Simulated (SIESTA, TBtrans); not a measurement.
# 1 layer of CaO(001) between Nb(100) leads: electron transport, first of a series, part 3 of 4

How does the conductance change along a series of junctions, the first being 1 layer of CaO(001) between Nb(100) leads? The current runs along the third cell vector; the first and last atoms are layers of the leads.

SIESTA 5.4.2 and TBtrans 5.4.2; LDA, numerical atomic orbitals (DZP), PseudoDojo norm-conserving files converted to PSML; Green functions with half-infinite leads (the session's first sound run).

So far, conductance (G₀): step 4 (T(E) at 0 V, 15 atoms, case layers 1) 0.697; step 6 (16 atoms, case layers 2) 0.0919. Also open channels of the lead: step 4 2.78.

### Step 8. Transmission at zero bias, 19 atoms, case layers 3

This step: LDA, numerical atomic orbitals (DZP), PseudoDojo norm-conserving files converted to PSML; Hamiltonian of the periodic cell between leads' self-energies (TBtrans 5.4.2).

TBT.fdf reads:

```
TS.Voltage 0 eV
TBT.HS DEV.TSHS
%block TBT.k
  16 0 0 0.0
  0 16 0 0.0
  0 0 1 0.0
%endblock TBT.k
%block TBT.Contour.line
  from -1.02 eV to 1.02 eV
  delta 0.04 eV
  method mid-rule
%endblock TBT.Contour.line
TBT.T.Bulk true
TBT.DOS.Gf true
TBT.T.Eig 0
TBT.Elecs.Eta 0.0001 eV
%include DEV.fdf
```

On the command line:

```sh
> OMP_NUM_THREADS=1 mpirun -n 4 tbtrans TBT.fdf > s2.tbt0.out
```

Log:

```text
[set-up: chosen lines alone; mixer, timer, moment and ruler lines and repeats of a warning are left out throughout]
                           *  WELCOME TO TBtrans  *
reinit: Reading from file TBT.fdf
reinit: System Label: DEV
tbt: Number of transport k-points = 130
tbt: Electronic temperature (reference)             =  300.0000 K
tbt: No applied bias
tbt:           >> Electrodes <<
tbt: >> Left
tbt:   Chemical shift                               =    0.000000 eV
tbt:   Electronic temperature                       =  300.000000 K
[...]
tbt:   Chemical shift                               =    0.000000 eV
tbt:   Electronic temperature                       =  300.000000 K
tbt:   Electrode self-energy imaginary Eta          =  0.1000E-03 eV
ts:              >> TBtrans contour <<
 Left principal cell is perfect!
 Right principal cell is perfect!
Region (11): [A]-device
  [ 5 -- 15 ]
  [ 1 -- 4 ]
  [ 16 -- 19 ]
  [ 12 -- 15 ]
Region (3): [TRI] device region
tbt: [memory] sum of electrode and sparse: 8.873 MB
tbt: Estimated file size of DEV.TBT.nc: 8.001 MB
[...]
Currents (ensure entire Fermi function window):
Left -> Right, V [V] / I [A]:  0.00000     V /  0.00000     A
Left -> Right, V [V] / P [W]:  0.00000     V /  0.00000     W
```

The job ended after 77 s (4 MPI ranks of Arm Neoverse V2, shared host; peak memory 0.22 GiB).

One spin. The transmission by energy, zero at the Fermi level:

```
energy (eV)  transmission
     -1.000        4.1e-4
     -0.960        4.4e-4
     -0.880        4.1e-4
     -0.840        4.8e-4
     -0.800        8.2e-4
     -0.720        6.5e-4
     -0.680        8.1e-4
     -0.640       0.00184
     -0.560        7.8e-4
     -0.520       0.00421
     -0.440       0.00152
     -0.400       0.00204
     -0.360       0.00134
     -0.280       0.00170
     -0.240       0.00136
     -0.200       0.00157
     -0.120       0.00149
     -0.080       0.00159
     -0.040       0.00168
      0.000       0.00367
      0.040        0.0197
      0.080       0.00442
      0.120       0.00536
      0.200       0.00336
      0.240       0.00933
      0.280        0.0176
      0.360       0.00561
      0.400       0.00733
      0.440        7.5e-4
      0.480        0.0115
      0.520       0.00945
      0.560       0.00304
      0.600        0.0188
      0.640       0.00630
      0.680       0.00663
      0.720        0.0112
      0.800        0.0295
      0.840        0.0135
      0.880       0.00721
      0.960       0.00764
      1.000       0.00678
```

The conductance is 0.00576 G0, 0.0083 times that of the case layers 1. That is a thermal mean; T at the Fermi level itself gives 0.00367 G0, and T(E) is not smooth near it. One point of the energy grid, at +0.04 eV, carries about 66 % of the thermally weighted sum, so the grid doesn't resolve T(E) there and the value is uncertain. Per area that is a resistance of 0.247 Ω µm².

### Step 9. The junction at zero bias, 20 atoms, case layers 4

This step: LDA, numerical atomic orbitals (DZP), PseudoDojo norm-conserving files converted to PSML; periodic run of the junction (SIESTA 5.4.2).

System of this step: 4 layers of CaO(001) between Nb(100) leads. The cell holds 20 atoms: 12 Nb, 4 O and 4 Ca. Its edges and angles: a = 3.320 Å, b = 3.320 Å, c = 29.980 Å, α = 90.0°, β = 90.0°, γ = 90.0°. Regions: left electrode layer, 4 atoms (4 Nb); scattering region, 12 atoms (4 Nb, 4 O and 4 Ca); right electrode layer, 4 atoms (4 Nb). The structure's axis is c.

Changed here: layers 4.

DEV.fdf reads:

```
SystemLabel DEV
NumberOfAtoms 20
NumberOfSpecies 3
%block ChemicalSpeciesLabel
  1 41 Nb
  2 8 O
  3 20 Ca
%endblock ChemicalSpeciesLabel
LatticeConstant 1.0 Ang
%block LatticeVectors
  3.320000 0.000000 0.000000
  0.000000 3.320000 0.000000
  0.000000 0.000000 29.980000
%endblock LatticeVectors
AtomicCoordinatesFormat Ang
%block AtomicCoordinatesAndAtomicSpecies
  0.000000 0.000000 0.830000 1
  1.660000 1.660000 2.490000 1
  0.000000 0.000000 4.150000 1
  1.660000 1.660000 5.810000 1
  0.000000 0.000000 7.470000 1
  1.660000 1.660000 9.130000 1
  1.660000 1.660000 11.330000 2
  0.000000 0.000000 11.330000 3
  0.000000 0.000000 13.770000 2
  1.660000 1.660000 13.770000 3
  1.660000 1.660000 16.210000 2
  0.000000 0.000000 16.210000 3
  0.000000 0.000000 18.650000 2
  1.660000 1.660000 18.650000 3
  0.000000 0.000000 20.850000 1
  1.660000 1.660000 22.510000 1
  0.000000 0.000000 24.170000 1
  1.660000 1.660000 25.830000 1
  0.000000 0.000000 27.490000 1
  1.660000 1.660000 29.150000 1
%endblock AtomicCoordinatesAndAtomicSpecies
XC.Functional LDA
XC.Authors PW92
PAO.BasisSize DZP
PAO.EnergyShift 0.01 Ry
PAO.SplitNorm 0.15
Mesh.Cutoff 300 Ry
ElectronicTemperature 300 K
Spin non-polarized
MaxSCFIterations 200
SCF.MustConverge true
SCF.DM.Tolerance 0.0001
SCF.H.Tolerance 0.001 eV
SCF.Mixer.Method Pulay
SCF.Mixer.Weight 0.05
SCF.Mixer.History 10
WriteMullikenPop 1
%block kgrid.MonkhorstPack
  8 0 0 0.0
  0 8 0 0.0
  0 0 2 0.0
%endblock kgrid.MonkhorstPack
%block TS.Elecs
  Left
  Right
%endblock TS.Elecs
%block TS.Elec.Left
  HS ELEC.TSHS
  DM-init bulk
  chemical-potential Left
  semi-inf-direction -A3
  electrode-position 1
  bulk true
  Eta 0.0001 eV
  Out-of-core true
  tbt.Out-of-core false
%endblock TS.Elec.Left
%block TS.Elec.Right
  HS ELEC.TSHS
  DM-init bulk
  chemical-potential Right
  semi-inf-direction +A3
  electrode-position end -1
  bulk true
  Eta 0.0001 eV
  Out-of-core true
  tbt.Out-of-core false
%endblock TS.Elec.Right
%block TS.ChemPots
  Left
  Right
%endblock TS.ChemPots
%block TS.ChemPot.Left
  mu V/2
  contour.eq
    begin
      C-Left
      T-Left
    end
%endblock TS.ChemPot.Left
%block TS.Contour.C-Left
  part circle
  from -80.0 eV + V/2 to -10 kT + V/2
  points 40
  method g-legendre
%endblock TS.Contour.C-Left
%block TS.Contour.T-Left
  part tail
  from prev to inf
  points 10
  method g-fermi
%endblock TS.Contour.T-Left
%block TS.ChemPot.Right
  mu -V/2
  contour.eq
    begin
      C-Right
      T-Right
    end
%endblock TS.ChemPot.Right
%block TS.Contour.C-Right
  part circle
  from -80.0 eV - V/2 to -10 kT - V/2
  points 40
  method g-legendre
%endblock TS.Contour.C-Right
%block TS.Contour.T-Right
  part tail
  from prev to inf
  points 10
  method g-fermi
%endblock TS.Contour.T-Right
TS.Elecs.Neglect.Principal true
TS.Contours.Eq.Pole 2.5 eV
%block TS.Contours.nEq
  neq
%endblock TS.Contours.nEq
%block TS.Contour.nEq.neq
  part line
  from -|V|/2 - 5 kT to |V|/2 + 5 kT
  delta 0.02 eV
  method mid-rule
%endblock TS.Contour.nEq.neq
Diag.ParallelOverK true
SaveElectrostaticPotential true
DM.UseSaveDM true
SolutionMethod diagon
TS.HS.Save true
```

On the command line:

```sh
> OMP_NUM_THREADS=1 mpirun -n 4 siesta DEV.fdf > s3.scf0.out
```

Log:

```text
[...]
initatomlists: Number of atoms, orbitals, and projectors:     20   316   340
siesta: k-grid: Number of k-points = 77
Attempting to read DM from file... Failed...
InitMesh: MESH = 36 x 36 x 320 = 414720
[...]
iscf     Eharris(eV)        E_KS(eV)     FreeEng(eV)     dDmax    Ef(eV) dHmax(eV)
[...]
scf:   25   -26358.215852   -26358.215852   -26358.268231  0.000247 -4.121675  0.007706
   scf:   26   -26358.215852   -26358.215852   -26358.268235  0.000166 -4.121879  0.005111
   scf:   27   -26358.215824   -26358.215839   -26358.268241  0.000658 -4.122508  0.001109
   scf:   28   -26358.215840   -26358.215840   -26358.268241  0.000028 -4.122531  0.000866
[...]
SCF Convergence by DM+H criterion
max |DM_out - DM_in|         :     0.0000282255
max |H_out - H_in|      (eV) :     0.0008663324
SCF cycle converged after 28 iterations
siesta:         Total =  -26358.215840
siesta:         Fermi =      -4.122531
Job completed
```

Wall time 92 s (4 MPI ranks); peak memory 1.1 GiB.

Counted from each run's Fermi level, the end layer's on-site energies lie 0.0055 eV from those of the bulk electrode, a small step on average. The largest force on an atom between the electrode layers is 2.4 eV/Å, so this geometry lies well off its minimum at this level.

### Step 10. Transmission at zero bias, 20 atoms, case layers 4

This step: LDA, numerical atomic orbitals (DZP), PseudoDojo norm-conserving files converted to PSML; Hamiltonian of the periodic cell between leads' self-energies (TBtrans 5.4.2).

TBT.fdf is that of step 8.

On the command line:

```sh
> OMP_NUM_THREADS=1 mpirun -n 4 tbtrans TBT.fdf > s3.tbt0.out
```

Log:

```text
[set-up: chosen lines alone; mixer, timer, moment and ruler lines and repeats of a warning are left out throughout]
                           *  WELCOME TO TBtrans  *
reinit: Reading from file TBT.fdf
reinit: System Label: DEV
tbt: Number of transport k-points = 130
tbt: Electronic temperature (reference)             =  300.0000 K
tbt: No applied bias
tbt:           >> Electrodes <<
tbt: >> Left
tbt:   Chemical shift                               =    0.000000 eV
tbt:   Electronic temperature                       =  300.000000 K
[...]
tbt:   Chemical shift                               =    0.000000 eV
tbt:   Electronic temperature                       =  300.000000 K
tbt:   Electrode self-energy imaginary Eta          =  0.1000E-03 eV
ts:              >> TBtrans contour <<
 Left principal cell is perfect!
 Right principal cell is perfect!
Region (12): [A]-device
  [ 5 -- 16 ]
  [ 1 -- 4 ]
  [ 17 -- 20 ]
  [ 12 -- 16 ]
Region (3): [TRI] device region
tbt: [memory] sum of electrode and sparse: 8.721 MB
tbt: Estimated file size of DEV.TBT.nc: 8.077 MB
[...]
Currents (ensure entire Fermi function window):
Left -> Right, V [V] / I [A]:  0.00000     V /  0.00000     A
Left -> Right, V [V] / P [W]:  0.00000     V /  0.00000     W
```

It took 79 s on 4 MPI ranks; peak memory 0.22 GiB.

One spin. Transmission against energy, zero at the Fermi level:

```
energy (eV)  transmission
     -1.000        2.0e-5
     -0.920        6.3e-5
     -0.800        5.9e-5
     -0.720        4.8e-5
     -0.600        5.3e-5
     -0.520        4.0e-4
     -0.440        1.9e-4
     -0.320        2.9e-4
     -0.240        1.7e-4
     -0.160        2.5e-4
     -0.040        9.7e-4
      0.000        6.2e-4
      0.040       0.00300
      0.160        0.0140
      0.240       0.00793
      0.280       0.00922
      0.320       0.00459
      0.440        6.6e-5
      0.520       0.00311
      0.600        0.0215
      0.720       0.00264
      0.800       0.00236
      0.880        0.0110
      0.920       0.00721
      1.000       0.00366
```

The conductance is 0.00113 G0, 0.0016 times that of the case layers 1. That is a thermal mean; T at the Fermi level itself gives 6.2e-4 G0, and T(E) is not smooth near it. Per area that is a resistance of 1.26 Ω µm².

### Step 11. The junction at zero bias, 23 atoms, case layers 5

This step: LDA, numerical atomic orbitals (DZP), PseudoDojo norm-conserving files converted to PSML; periodic run of the junction (SIESTA 5.4.2).

System of this step: 5 layers of CaO(001) between Nb(100) leads. The cell holds 23 atoms: 13 Nb, 5 O and 5 Ca. Its edges and angles: a = 3.320 Å, b = 3.320 Å, c = 34.080 Å, α = 90.0°, β = 90.0°, γ = 90.0°. Regions: left electrode layer, 4 atoms (4 Nb); scattering region, 15 atoms (5 Nb, 5 O and 5 Ca); right electrode layer, 4 atoms (4 Nb). The structure's axis is c.

Changed here: layers 5.

DEV.fdf: that of step 9 with these lines changed.

```diff
@@ -1,3 +1,3 @@
 SystemLabel DEV
-NumberOfAtoms 20
+NumberOfAtoms 23
 NumberOfSpecies 3
@@ -12,3 +12,3 @@
   0.000000 3.320000 0.000000
-  0.000000 0.000000 29.980000
+  0.000000 0.000000 34.080000
 %endblock LatticeVectors
@@ -30,8 +30,11 @@
   1.660000 1.660000 18.650000 3
-  0.000000 0.000000 20.850000 1
-  1.660000 1.660000 22.510000 1
-  0.000000 0.000000 24.170000 1
-  1.660000 1.660000 25.830000 1
-  0.000000 0.000000 27.490000 1
-  1.660000 1.660000 29.150000 1
+  1.660000 1.660000 21.090000 2
+  0.000000 0.000000 21.090000 3
+  1.660000 1.660000 23.290000 1
+  0.000000 0.000000 24.950000 1
+  1.660000 1.660000 26.610000 1
+  0.000000 0.000000 28.270000 1
+  1.660000 1.660000 29.930000 1
+  0.000000 0.000000 31.590000 1
+  1.660000 1.660000 33.250000 1
 %endblock AtomicCoordinatesAndAtomicSpecies
```

On the command line:

```sh
> OMP_NUM_THREADS=1 mpirun -n 4 siesta DEV.fdf > s4.scf0.out
```

Log:

```text
[...]
initatomlists: Number of atoms, orbitals, and projectors:     23   357   389
siesta: k-grid: Number of k-points = 77
Attempting to read DM from file... Failed...
InitMesh: MESH = 36 x 36 x 360 = 466560
[...]
iscf     Eharris(eV)        E_KS(eV)     FreeEng(eV)     dDmax    Ef(eV) dHmax(eV)
[...]
scf:   28   -29556.847093   -29556.847094   -29556.902481  0.000427 -4.133220  0.003376
   scf:   29   -29556.847091   -29556.847093   -29556.902480  0.000146 -4.133149  0.007957
   scf:   30   -29556.847092   -29556.847093   -29556.902482  0.000262 -4.133284  0.002901
   scf:   31   -29556.847091   -29556.847092   -29556.902482  0.000098 -4.133350  0.000932
[...]
SCF Convergence by DM+H criterion
max |DM_out - DM_in|         :     0.0000979149
max |H_out - H_in|      (eV) :     0.0009320318
SCF cycle converged after 31 iterations
siesta:         Total =  -29556.847092
siesta:         Fermi =      -4.133350
Job completed
```

It took 2.2 min on 4 MPI ranks; peak memory 1.2 GiB.

Counted from each run's Fermi level, the end layer's on-site energies lie 0.0100 eV from those of the bulk electrode, a small step on average. The largest force on an atom between the electrode layers is 2.4 eV/Å, so this geometry lies well off its minimum at this level.

### Step 12. T(E) at 0 V, 23 atoms, case layers 5

This step: LDA, numerical atomic orbitals (DZP), PseudoDojo norm-conserving files converted to PSML; Hamiltonian of the periodic cell between leads' self-energies (TBtrans 5.4.2).

TBT.fdf is that of step 10.

On the command line:

```sh
> OMP_NUM_THREADS=1 mpirun -n 4 tbtrans TBT.fdf > s4.tbt0.out
```

Log:

```text
[set-up: chosen lines alone; mixer, timer, moment and ruler lines and repeats of a warning are left out throughout]
                           *  WELCOME TO TBtrans  *
reinit: Reading from file TBT.fdf
reinit: System Label: DEV
tbt: Number of transport k-points = 130
tbt: Electronic temperature (reference)             =  300.0000 K
tbt: No applied bias
tbt:           >> Electrodes <<
tbt: >> Left
tbt:   Chemical shift                               =    0.000000 eV
tbt:   Electronic temperature                       =  300.000000 K
[...]
tbt:   Chemical shift                               =    0.000000 eV
tbt:   Electronic temperature                       =  300.000000 K
tbt:   Electrode self-energy imaginary Eta          =  0.1000E-03 eV
ts:              >> TBtrans contour <<
 Left principal cell is perfect!
 Right principal cell is perfect!
Region (15): [A]-device
  [ 5 -- 19 ]
  [ 1 -- 4 ]
  [ 20 -- 23 ]
  [ 16 -- 19 ]
Region (4): [TRI] device region
tbt: [memory] sum of electrode and sparse: 9.498 MB
tbt: Estimated file size of DEV.TBT.nc: 9.115 MB
[...]
Currents (ensure entire Fermi function window):
Left -> Right, V [V] / I [A]:  0.00000     V /  0.00000     A
Left -> Right, V [V] / P [W]:  0.00000     V /  0.00000     W
```

The job ended after 80 s (4 MPI ranks; peak memory 0.24 GiB).

One spin. Transmission against energy, zero at the Fermi level:

energy (eV), log10 transmission and a bar from the least value:
```
   -1.000       -5.2 #
   -0.920       -4.8 #####
   -0.880       -5.3 
   -0.800       -4.8 ####
   -0.720       -5.0 ###
   -0.640       -4.8 #####
   -0.600       -5.0 ###
   -0.520       -4.0 ###########
   -0.440       -4.5 #######
   -0.360       -4.5 #######
   -0.320       -4.2 #########
   -0.240       -4.4 ########
   -0.160       -4.2 ##########
   -0.120       -4.2 ##########
   -0.040       -3.7 ##############
    0.000       -3.5 ################
    0.040       -2.6 #######################
    0.120       -2.7 ######################
    0.160       -3.0 ###################
    0.240       -2.2 ##########################
    0.320       -2.8 #####################
    0.360       -2.9 #####################
    0.440       -4.3 #########
    0.520       -3.4 ################
    0.560       -1.8 ##############################
    0.600       -2.2 ###########################
    0.640       -2.4 #########################
    0.720       -2.9 #####################
    0.800       -2.7 ######################
    0.880       -2.0 ############################
    0.920       -2.6 #######################
    1.000       -2.1 ###########################
```

The conductance is 6.7e-4 G0, 9.7e-4 times that of the case layers 1. That is a thermal mean; T at the Fermi level itself gives 3.5e-4 G0, and T(E) is not smooth near it. One point of the energy grid, at +0.04 eV, carries about 68 % of the thermally weighted sum, so the grid doesn't resolve T(E) there and the value is uncertain. Per area that is a resistance of 2.11 Ω µm².

### Step 13. The junction at zero bias, 24 atoms, case layers 6

This step: LDA, numerical atomic orbitals (DZP), PseudoDojo norm-conserving files converted to PSML; periodic run of the junction (SIESTA 5.4.2).

System of this step: 6 layers of CaO(001) between Nb(100) leads. The cell holds 24 atoms: 12 Nb, 6 O and 6 Ca. Its edges and angles: a = 3.320 Å, b = 3.320 Å, c = 34.860 Å, α = 90.0°, β = 90.0°, γ = 90.0°. Regions: left electrode layer, 4 atoms (4 Nb); scattering region, 16 atoms (4 Nb, 6 O and 6 Ca); right electrode layer, 4 atoms (4 Nb). The structure's axis is c.

Changed here: layers 6.

DEV.fdf: that of step 11 with these lines changed.

```diff
@@ -1,3 +1,3 @@
 SystemLabel DEV
-NumberOfAtoms 23
+NumberOfAtoms 24
 NumberOfSpecies 3
@@ -12,3 +12,3 @@
   0.000000 3.320000 0.000000
-  0.000000 0.000000 34.080000
+  0.000000 0.000000 34.860000
 %endblock LatticeVectors
@@ -32,9 +32,10 @@
   0.000000 0.000000 21.090000 3
-  1.660000 1.660000 23.290000 1
-  0.000000 0.000000 24.950000 1
-  1.660000 1.660000 26.610000 1
-  0.000000 0.000000 28.270000 1
-  1.660000 1.660000 29.930000 1
-  0.000000 0.000000 31.590000 1
-  1.660000 1.660000 33.250000 1
+  0.000000 0.000000 23.530000 2
+  1.660000 1.660000 23.530000 3
+  0.000000 0.000000 25.730000 1
+  1.660000 1.660000 27.390000 1
+  0.000000 0.000000 29.050000 1
+  1.660000 1.660000 30.710000 1
+  0.000000 0.000000 32.370000 1
+  1.660000 1.660000 34.030000 1
 %endblock AtomicCoordinatesAndAtomicSpecies
```

On the command line:

```sh
> OMP_NUM_THREADS=1 mpirun -n 4 siesta DEV.fdf > s5.scf0.out
```

Log:

```text
[...]
initatomlists: Number of atoms, orbitals, and projectors:     24   360   402
siesta: k-grid: Number of k-points = 77
Attempting to read DM from file... Failed...
InitMesh: MESH = 36 x 36 x 384 = 497664
[...]
iscf     Eharris(eV)        E_KS(eV)     FreeEng(eV)     dDmax    Ef(eV) dHmax(eV)
[...]
scf:   29   -29363.933716   -29363.933713   -29363.986228  0.000090 -4.128242  0.002214
   scf:   30   -29363.933718   -29363.933716   -29363.986228  0.000077 -4.128263  0.001237
   scf:   31   -29363.933717   -29363.933716   -29363.986228  0.000020 -4.128268  0.001510
   scf:   32   -29363.933717   -29363.933716   -29363.986228  0.000017 -4.128274  0.000584
[...]
SCF Convergence by DM+H criterion
max |DM_out - DM_in|         :     0.0000169345
max |H_out - H_in|      (eV) :     0.0005835542
SCF cycle converged after 32 iterations
siesta:         Total =  -29363.933716
siesta:         Fermi =      -4.128274
Job completed
```

The job ended after 2.3 min (4 MPI ranks; peak memory 1.2 GiB).

Counted from each run's Fermi level, the end layer's on-site energies lie 0.0057 eV from those of the bulk electrode, a small step on average. The largest force on an atom between the electrode layers is 2.3 eV/Å, so this geometry lies well off its minimum at this level.

[end of part 3 of 4]

[Logs are printed without paths, hosts, clocks, repeated set-up lines and the standing remarks that a program may print on its own settings, such as how far it seeks lower states.]

[Hosts, paths, dates, database ids (printed as entryN), source tags and the programs' standing remarks are cut or masked in the printed files.]

[The hand estimate by Mott's formula is printed only where it lies within 25 % of the full integral.]
